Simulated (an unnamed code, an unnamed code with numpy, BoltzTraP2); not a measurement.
# RbCuBr2 (invented, started as alpha-NaFeO2): band edges, effective masses and transport, part 3 of 4

How do electrons and holes move in RbCuBr2 (invented, started as alpha-NaFeO2)? Find the band edges, their curvature and the transport coefficients against doping.

unnamed code; DFT PBE, scalar-relativistic, plane waves, PAW.

So far, gap on the ground-state mesh (eV): step 2 (a first look on a coarse mesh) 1.14; step 3 (relaxing cell and atoms) 1.05; step 4 (relaxing cell and atoms, k-mesh 9×9×9, smearing width 0.02 eV) 1.05. The relaxed cell has a = 4.255, c = 22.019 Å (conventional setting).

## 7. Curvature at the band edges

Central differences along 13 directions give the curvature at each extremum. Two step lengths are used, which the caption names.

File input.yaml:

```yaml
crystal:
  lattice:
    - [2.1276035351, 1.2283724737, 7.339680129]
    - [-2.1276035351, 1.2283724737, 7.339680129]
    - [0.0, -2.4567449474, 7.339680129]
  atoms:
    - { symbol: Rb, position: [1.0, 0.0, 0.0] }
    - { symbol: Cu, position: [0.5, 0.5, 0.5] }
    - { symbol: Br, position: [0.2280868318, 0.2280868318, 0.2280868318] }
    - { symbol: Br, position: [0.7719131682, 0.7719131682, 0.7719131682] }
kpoints:
  mp_grid: { grid: [9, 9, 9] }
hamiltonian:
  xc: pbe
scf:
  occupations: { method: gaussian, width: 0.01 }
  n_extra_bands: 10
output:
  eigenvalues: true
  eigenstates:
    kpoints:
      - [0.0, 0.0, 0.0]
      - [0.002708949, -0.002708949, 0.0]
      - [0.001564012, 0.001564012, -0.003128025]
      - [0.009345171, 0.009345171, 0.009345171]
      - [0.00302144, -0.000809592, -0.002211848]
      - [0.000809592, -0.00302144, 0.002211848]
      - [0.00852355, 0.004692518, 0.006608034]
      - [-0.004692518, -0.00852355, -0.006608034]
      [... 151 more points cut here ...]
checkpoint:
  read: start.run
  write: ck
  compress: false
  write_wavefunctions: false
  write_every: 100000
```

Command:

```sh
> dft run input.yaml --threads 2 --pin off --max-ram 5120MiB --backend cpu --events-out ev --progress --plain --runs-dir out
```

Numbers of over 12 decimals in the logs are rounded to 6 here.

What it wrote:

```text
[...]
Crystal: 4 atoms, lattice volume = 115.093 Å³
Basis set: ecut = 420 eV, 2221 PW (Γ), FFT grids on a1−a3, a2−a3, a3
Bands: 31, of which v1, the nominal top of the filled ones, is band 21 counted from 1 (20 counted from 0)
Symmetry: 12 space group operations
[...]
k-points: 85 of 729
[...]
SCF iter   3: F=-15462.136445 eV  HF=-15462.136445 eV  |F-HF|=1.07e-10  |Δ(HF+E_count)|=  6.17e-10  Δρ=4.18e-7  dr2=2.49e-10  ethr=5.90e-12  ⟨swp⟩=1.0  Hψ=6056  notcnv=0
SCF 1 converged in 3 iterations: F = -15462.136445 eV  dr2 = 2.49e-10
[...]
SCF converged after 3 iterations
Free energy (F): -15462.136445 eV
[...]
Internal energy: -15462.136445 eV  (E = F + TS)
E sigma→0 (E₀):  -15462.136445 eV
Fermi energy:    6.105787 eV
[...]
--- Band table (eV; the first three rows and the last of 85) ---
  k-point 0: bands = [... 17 lower, 4.8075, 4.8978, 5.5312, 5.5312, 6.6309, 9.2706, 9.4764, 11.3193, ... 6 higher]
  k-point 1: bands = [... 17 lower, 4.8483, 4.9364, 5.4568, 5.5131, 7.0740, 9.4951, 9.5503, 11.0187, ... 6 higher]
  k-point 2: bands = [... 17 lower, 4.9105, 4.9673, 5.3163, 5.4910, 7.9205, 9.5142, 9.6549, 11.0748, ... 6 higher]
  k-point 84: bands = [... 17 lower, 4.8475, 4.9402, 5.4455, 5.5422, 7.8712, 8.8046, 9.3886, 11.0747, ... 6 higher]
```

Wall time 7.7 s (2 threads of Intel Xeon 6975P-C (Granite Rapids), shared host); peak memory 0.59 GiB.

This step gave:

| Property | Result |
| --- | --- |
| gap | 1.049 eV |
| least direct gap at the extrema | 1.100 eV |

Principal masses from central differences at 0.008 and 0.03 1/Å; none where several bands meet, where no mass tensor could be fitted or where the gap at the point is too small for a parabola. Band extrema:

| band | point | k1 | k2 | k3 | valleys in the zone | degeneracy | E - E_VBM (eV) | direct gap there (eV) | m1 (m_e) | m2 (m_e) | m3 (m_e) | DOS mass of one valley (m_e) | conductivity mass (m_e) | non-parabolicity (1/eV) |
| --- | --- | --- | --- | --- | --- | --- | --- | --- | --- | --- | --- | --- | --- | --- |
| conduction | Γ | 0 | 0 | 0 | 1 | 1 | 1.049 | 1.1 | 0.282 | 0.283 | 0.317 | 0.294 | 0.293 | - |
| valence | T | -0.5 | -0.5 | -0.5 | 1 | 2 | 0 | 2.147 | - | - | - | - | - | - |
| valence | L | 0 | 0 | -0.5 | 3 | 1 | -0.053 | 3.039 | 1.11 | 4.31 | 15.1 | 4.16 | 2.5 | - |

Cartesian directions of the cell. Directional masses, by row:

| band | point | branch from the edge | offset from the edge (eV) | m along 100 (m_e) | m along 010 (m_e) | m along 001 (m_e) | m along 110 (m_e) | m along 101 (m_e) | m along 011 (m_e) | m along 111 (m_e) |
| --- | --- | --- | --- | --- | --- | --- | --- | --- | --- | --- |
| conduction | Γ | 1 | 0 | 0.284 | 0.283 | 0.318 | 0.283 | 0.299 | 0.299 | 0.293 |
| valence | T | 1 | 0 | 3.2 | 3.2 | 5.67 | 3.2 | 4.59 | 2.77 | 5.49 |
| valence | T | 2 | 0 | 0.795 | 0.795 | 5.67 | 0.795 | 1.34 | 1.66 | 1.02 |
| valence | L | 1 | 0 | 1.11 | 7.48 | 6.08 | 1.93 | 1.88 | 4.32 | 2.2 |

The band alignment (eV, zero at the valence-band maximum):

|  | energy (eV) |
| --- | --- |
| conduction Γ | 1.05 |
| valence T | 0.00 |
| valence T | 0.00 |
| valence L | -0.05 |

The refined gap is 1.049 eV, within a few meV of the value on the ground-state mesh.

## 8. Transport from the interpolated bands

The bands are interpolated by star functions and summed on a fine mesh. With rigid bands and one relaxation time τ, the Seebeck coefficient is free of τ and the conductivities scale with it.

This step: DFT PBE, scalar-relativistic, plane waves, PAW (unnamed code with numpy post-processing).

This step gave:

| Item | Value |
| --- | --- |
| hole density-of-states mass at 300 K | 8.17 m_e, all valleys |
| electron density-of-states mass at 300 K | 0.297 m_e, all valleys; rough where light |
| gap used | 1.049 eV |

Rigid bands, constant relaxation time; rows that the mesh does not resolve are left out; y agrees with x. Transport, by row, the first 40 of 47 rows:

| T (K) | doping (cm^-3, + holes) | mu - E_VBM (eV) | S x (uV/K) | S z (uV/K) | sigma/tau x (1/(Ω m s)) | sigma/tau z (1/(Ω m s)) | kappa_e/tau x (W/(m K s)) | kappa_e/tau z (W/(m K s)) | S² sigma/tau x (W/(m K² s)) | S² sigma/tau z (W/(m K² s)) | R_H, B along z (cm³/C) | Lorenz number (1e-8 V²/K²) | conductivity mass (m_e) | minority/majority carriers | mean S with tau ~ 1/DOS (uV/K) |
| --- | --- | --- | --- | --- | --- | --- | --- | --- | --- | --- | --- | --- | --- | --- | --- |
| 300 | -1.00e21 | 1.961 | -11.2 | -5.8 | 5.68e19 | 3.99e19 | 4.15e14 | 2.87e14 | 7.08e9 | 1.35e9 | -0.00621 | 2.43 | 0.551 | 6.60e-34 | 3.6 |
| 300 | -3.00e20 | 1.53 | -22 | -20.4 | 2.29e19 | 1.88e19 | 1.66e14 | 1.36e14 | 1.10e10 | 7.80e9 | -0.0208 | 2.41 | 0.393 | 3.90e-26 | -7.9 |
| 300 | -1.00e20 | 1.296 | -42.8 | -41.6 | 8.71e18 | 7.45e18 | 6.16e13 | 5.26e13 | 1.60e10 | 1.29e10 | -0.0625 | 2.36 | 0.34 | 9.90e-22 | -23.3 |
| 300 | -3.00e19 | 1.16 | -88.4 | -87.4 | 2.80e18 | 2.45e18 | 1.84e13 | 1.60e13 | 2.19e10 | 1.87e10 | -0.208 | 2.18 | 0.315 | 6.50e-19 | -58.4 |
| 300 | -1.00e19 | 1.093 | -155.3 | -154.1 | 9.57e17 | 8.43e17 | 5.77e12 | 5.05e12 | 2.31e10 | 2.00e10 | -0.625 | 2.01 | 0.307 | 2.50e-17 | -116.4 |
| 300 | -3.00e18 | 1.048 | -246.8 | -245.8 | 2.90e17 | 2.56e17 | 1.66e12 | 1.45e12 | 1.76e10 | 1.55e10 | -2.08 | 1.9 | 0.304 | 4.90e-16 | -202 |
| 300 | -1.00e18 | 1.015 | -337.6 | -336.9 | 9.68e16 | 8.56e16 | 5.44e11 | 4.74e11 | 1.10e10 | 9.72e9 | -6.25 | 1.86 | 0.303 | 5.30e-15 | -290.5 |
| 300 | -1.00e17 | 0.9533 | -534.3 | -533.6 | 9.69e15 | 8.57e15 | 5.39e10 | 4.70e10 | 2.77e9 | 2.44e9 | -62.5 | 1.85 | 0.302 | 5.70e-13 | -485.9 |
| 300 | 1.00e17 | 0.2243 | 972.9 | 934 | 8.82e14 | 1.54e14 | 4.08e9 | 6.84e8 | 8.35e8 | 1.34e8 | 79.1 | 1.54 | 4.41 | 5.70e-13 | 874.5 |
| 300 | 1.00e18 | 0.1648 | 774.5 | 735.6 | 8.82e15 | 1.54e15 | 4.08e10 | 6.84e9 | 5.29e9 | 8.34e8 | 7.91 | 1.54 | 4.41 | 5.70e-15 | 676.1 |
| 300 | 3.00e18 | 0.1364 | 679.8 | 641 | 2.65e16 | 4.62e15 | 1.22e11 | 2.05e10 | 1.22e10 | 1.90e9 | 2.64 | 1.54 | 4.41 | 6.40e-16 | 581.5 |
| 300 | 1.00e19 | 0.1052 | 576.3 | 537.5 | 8.81e16 | 1.54e16 | 4.07e11 | 6.83e10 | 2.93e10 | 4.44e9 | 0.79 | 1.53 | 4.41 | 5.70e-17 | 478 |
| 300 | 3.00e19 | 0.0766 | 482.1 | 443.4 | 2.64e17 | 4.58e16 | 1.22e12 | 2.04e11 | 6.13e10 | 9.00e9 | 0.263 | 1.53 | 4.43 | 6.30e-18 | 383.9 |
| 300 | 1.00e20 | 0.0448 | 380.1 | 341.8 | 8.70e17 | 1.49e17 | 3.99e12 | 6.71e11 | 1.26e11 | 1.74e10 | 0.0787 | 1.53 | 4.48 | 5.50e-19 | 282.2 |
| 300 | 3.00e20 | 0.0146 | 289.9 | 252.8 | 2.54e18 | 4.20e17 | 1.15e13 | 1.94e12 | 2.13e11 | 2.68e10 | 0.026 | 1.51 | 4.62 | 5.70e-20 | 193.1 |
| 300 | 1.00e21 | -0.0219 | 198 | 165.5 | 7.79e18 | 1.17e18 | 3.36e13 | 5.79e12 | 3.05e11 | 3.20e10 | 0.00749 | 1.45 | 5.05 | 4.20e-21 | 107.7 |
| 600 | -1.00e21 | 1.955 | -22.5 | -9.6 | 5.64e19 | 3.90e19 | 8.16e14 | 5.21e14 | 2.85e10 | 3.63e9 | -0.00624 | 2.37 | 0.557 | 9.40e-17 | 7.3 |
| 600 | -3.00e20 | 1.523 | -43.8 | -40.6 | 2.26e19 | 1.85e19 | 3.19e14 | 2.57e14 | 4.35e10 | 3.05e10 | -0.0209 | 2.34 | 0.398 | 1.30e-12 | -16.5 |
| 600 | -1.00e20 | 1.286 | -82.9 | -80.6 | 8.57e18 | 7.30e18 | 1.13e14 | 9.50e13 | 5.89e10 | 4.74e10 | -0.0626 | 2.19 | 0.346 | 3.90e-10 | -48.7 |
| 600 | -3.00e19 | 1.139 | -153.4 | -151.3 | 2.73e18 | 2.36e18 | 3.28e13 | 2.80e13 | 6.42e10 | 5.42e10 | -0.209 | 1.99 | 0.324 | 2.20e-8 | -110.9 |
| 600 | -1.00e19 | 1.055 | -235.7 | -233.7 | 9.27e17 | 8.09e17 | 1.06e13 | 9.07e12 | 5.15e10 | 4.42e10 | -0.625 | 1.89 | 0.317 | 3.40e-7 | -188.6 |
| 600 | -3.00e18 | 0.9824 | -334.7 | -332.8 | 2.80e17 | 2.45e17 | 3.12e12 | 2.68e12 | 3.14e10 | 2.71e10 | -2.08 | 1.85 | 0.315 | 4.60e-6 | -285.4 |
| 600 | -1.00e18 | 0.9226 | -428 | -426.1 | 9.36e16 | 8.18e16 | 1.04e12 | 8.89e11 | 1.71e10 | 1.49e10 | -6.25 | 1.83 | 0.314 | 4.40e-5 | -377.9 |
| 600 | -1.00e17 | 0.8024 | -624.8 | -623.4 | 9.41e15 | 8.23e15 | 1.10e11 | 9.01e10 | 3.67e9 | 3.20e9 | -62.2 | 1.91 | 0.314 | 0.0045 | -575 |
| 600 | 1.00e17 | 0.523 | 885.4 | 365 | 5.71e14 | 1.16e14 | 1.10e11 | 7.02e10 | 4.48e8 | 15500000 | -3.26 | 38.4 | 6.74 | 0.0045 | -940.8 |
| 600 | 1.00e18 | 0.4042 | 844.2 | 839.6 | 5.27e15 | 7.91e14 | 3.34e10 | 1.60e10 | 3.76e9 | 5.58e8 | 8.44 | 1.22 | 7.46 | 4.60e-5 | 503.8 |
| 600 | 3.00e18 | 0.3474 | 751.1 | 753.9 | 1.58e16 | 2.36e15 | 6.89e10 | 2.09e10 | 8.91e9 | 1.34e9 | 2.84 | 0.779 | 7.47 | 5.10e-6 | 659.4 |
| 600 | 1.00e19 | 0.2851 | 647.5 | 651.2 | 5.26e16 | 7.87e15 | 2.18e11 | 5.94e10 | 2.21e10 | 3.34e9 | 0.854 | 0.729 | 7.47 | 4.50e-7 | 590.1 |
| 600 | 3.00e19 | 0.2282 | 552.9 | 556.7 | 1.58e17 | 2.36e16 | 6.49e11 | 1.75e11 | 4.82e10 | 7.30e9 | 0.285 | 0.724 | 7.48 | 5.00e-8 | 497.4 |
| 600 | 1.00e20 | 0.1656 | 449.2 | 453.5 | 5.23e17 | 7.80e16 | 2.15e12 | 5.80e11 | 1.06e11 | 1.60e10 | 0.0852 | 0.723 | 7.52 | 4.50e-9 | 394.4 |
| 600 | 3.00e20 | 0.1078 | 354.8 | 360.2 | 1.55e18 | 2.30e17 | 6.36e12 | 1.72e12 | 1.95e11 | 2.98e10 | 0.0283 | 0.722 | 7.62 | 4.90e-10 | 301.3 |
| 600 | 1.00e21 | 0.0422 | 251.6 | 261 | 4.95e18 | 7.25e17 | 2.02e13 | 5.49e12 | 3.13e11 | 4.94e10 | 0.00836 | 0.719 | 7.96 | 4.10e-11 | 202.7 |
| 900 | -3.00e20 | 1.512 | -65.2 | -59.8 | 2.23e19 | 1.81e19 | 4.51e14 | 3.52e14 | 9.45e10 | 6.46e10 | -0.021 | 2.23 | 0.405 | 5.60e-8 | -26.4 |
| 900 | -1.00e20 | 1.269 | -117.7 | -114 | 8.36e18 | 7.06e18 | 1.56e14 | 1.28e14 | 1.16e11 | 9.18e10 | -0.0628 | 2.06 | 0.355 | 3.90e-6 | -73.6 |
| 900 | -3.00e19 | 1.105 | -199.8 | -196.6 | 2.64e18 | 2.27e18 | 4.58e13 | 3.81e13 | 1.05e11 | 8.77e10 | -0.209 | 1.91 | 0.336 | 1.10e-4 | -150.5 |
| 900 | -1.00e19 | 0.9979 | -287 | -284 | 8.96e17 | 7.73e17 | 1.51e13 | 1.26e13 | 7.38e10 | 6.24e10 | -0.626 | 1.85 | 0.33 | 0.0013 | -235.4 |
| 900 | -3.00e18 | 0.8976 | -386 | -383.8 | 2.74e17 | 2.37e17 | 4.89e12 | 3.86e12 | 4.09e10 | 3.49e10 | -2.06 | 1.93 | 0.328 | 0.015 | -334.2 |
| 900 | -1.00e18 | 0.8184 | -464.7 | -467.4 | 1.02e17 | 8.82e16 | 2.64e12 | 1.56e12 | 2.21e10 | 1.93e10 | -5.5 | 2.6 | - | 0.11 | -418.6 |
| 900 | -1.00e17 | 0.7441 | -507.6 | -541.5 | 4.07e16 | 3.44e16 | 3.10e12 | 9.54e11 | 1.05e10 | 1.01e10 | -13.5 | 6.87 | - | 0.77 | -502.5 |
| 900 | 1.00e17 | 0.7239 | -500.5 | -557.9 | 3.21e16 | 2.66e16 | 3.62e12 | 9.49e11 | 8.04e9 | 8.29e9 | -16.7 | 10 | - | 0.77 | -529.9 |

Mean of the diagonal. The Seebeck coefficient by p-type doping:

| p-type doping (cm^-3) | 300 K (μV/K) | 600 K (μV/K) | 900 K (μV/K) |
| --- | --- | --- | --- |
| 1.0e17 | 960 | 712 | -520 |
| 1.0e18 | 762 | 843 | -366 |
| 3.0e18 | 667 | 752 | 141 |
| 1.0e19 | 563 | 649 | 555 |
| 3.0e19 | 469 | 554 | 566 |
| 1.0e20 | 367 | 451 | 476 |
| 3.0e20 | 278 | 357 | 383 |
| 1.0e21 | 187 | 255 | 279 |

The density of states has structure finer than the step of the table below, so its rows give means over 0.1 eV, whole bins alone (the curve runs from -1.5 to 2.54 eV). Peaks (eV: height): -0.76: 48.8, -0.66: 64.9, -0.24: 38.3, -0.12: 18.4.

Table of density of states by energy, zero at the valence-band maximum; means over each step:

| energy (eV) | density of states (states/eV/cell) |
| --- | --- |
| -0.9 | 0 |
| -0.8 | 12.7 |
| -0.7 | 28.1 |
| -0.6 | 19.2 |
| -0.5 | 0 |
| -0.4 | 0.0281 |
| -0.3 | 8.72 |
| -0.2 | 16.9 |
| -0.1 | 13.2 |
| 0.0 | 1.14 |
| 0.1 | 0 |
| 0.2 | 0 |
| 0.3 | 0 |
| 0.4 | 0 |
| 0.5 | 0 |
| 0.6 | 0 |
| 0.7 | 0 |
| 0.8 | 0 |
| 0.9 | 0 |
| 1.0 | 6.5e-4 |
| 1.1 | 0.0268 |
| 1.2 | 0.0539 |
| 1.3 | 0.0741 |
| 1.4 | 0.0954 |
| 1.5 | 0.117 |
| 1.6 | 0.142 |
| 1.7 | 0.169 |
| 1.8 | 0.199 |
| 1.9 | 0.237 |
| 2.0 | 0.285 |
| 2.1 | 0.356 |
| 2.2 | 0.442 |
| 2.3 | 0.487 |
| 2.4 | 0.544 |

The hot, lightly doped rows show conduction by both carriers. Its onset is set by the gap, which a semilocal level does not get right.

Settings: bands on 18×18×18 points, 3243 star functions (5 a point), sums on 120×120×120; no shift of the gap.

The thermal density-of-states mass of electrons, 0.30 mₑ, agrees with 0.29 mₑ from the curvature and the valley count.

## 9. BoltzTraP2

A public code on the same bands checks the own sums.

This step: DFT PBE, scalar-relativistic, plane waves, PAW; rigid bands, constant relaxation time (BoltzTraP2 26.3.1).

Command:

```sh
> btp2 -vv -n 2 interpolate -m 5 -e -0.1 -E 0.1 boltztrap.boltztrap
> btp2 -vv -n 2 integrate interpolation.bt2 300:1000:300
```

What it wrote:

```text
[... loader messages cut ...]
INFO    │ successfully loaded a VASP calculation
INFO    │ Fermi energy: 0.224410
INFO    │ Number of independent second-order linear response tensors: 2
INFO    │ Nvalence (before BANDANA) = 42.0
INFO    │ BANDANA output
INFO    │ 15 0.102665 0.127308 True
INFO    │ 16 0.175573 0.178721 True
INFO    │ 17 0.176673 0.182380 True
INFO    │ 18 0.179919 0.182879 True
INFO    │ 19 0.192677 0.205138 True
INFO    │ 20 0.195958 0.205138 True
INFO    │ 21 0.243680 0.328341 True
INFO    │ 22 0.318592 0.375881 True
INFO    │ Nvalence (after BANDANA chops off low and high lying bands) = 12.0
INFO    │ there are 580 irreducible k points in the input
INFO    │ 2900 irreducible k points have been requested
INFO    │ 12 unique rotations
INFO    │ 34800 total k points in the sphere
INFO    │ 3051 irreducible k points have been generated
INFO    │ the interpolation took 0.746 s
INFO    │ about to save the results to <dir>
INFO    │ saving the results took 0.112 s
INFO    │ successfully loaded a BT2 calculation
INFO    │ Fermi energy: 0.224410
INFO    │ sucessfully loaded interpolation.bt2
INFO    │ rebuilding the bands took 0.889 s
INFO    │ computing the DOS took 0.545 s
INFO    │ smoothing the DOS took 0.000472 s
INFO    │ Temperatures: [300. 600. 900.]
INFO    │ Fermi level from DFT: 0.224410
INFO    │ Refined Fermi level: 0.224294
INFO    │ Intrinsic chemical potential for each T: [0.22429433 0.22429433 0.22429433]
INFO    │ Chemical potentials: [0.12860481 0.1290797  0.12955458 0.13002947 0.13050435 0.13097924
INFO    │  ...
INFO    │ computing the FD moments took 0.0882 s
INFO    │ trace output file: interpolation.trace
INFO    │ conductivity/seebeck output file: interpolation.condtens
INFO    │ Hall coefficient output file: interpolation.halltens
INFO    │ JSON output file: interpolation.btj
```

Wall time 5.2 s (2 threads); peak memory 1.1 GiB.

(Part 3 of 4 ends here.)

[Launcher and loader lines and one remark on files are left out of these logs.]

[Logs are printed without paths, hosts, clocks, repeated set-up lines and the standing remarks that a program may print on its own settings, such as how far it seeks lower states.]

[Hosts, paths, dates, database ids (printed as entryN), source tags and the programs' standing remarks are cut or masked in the printed files.]
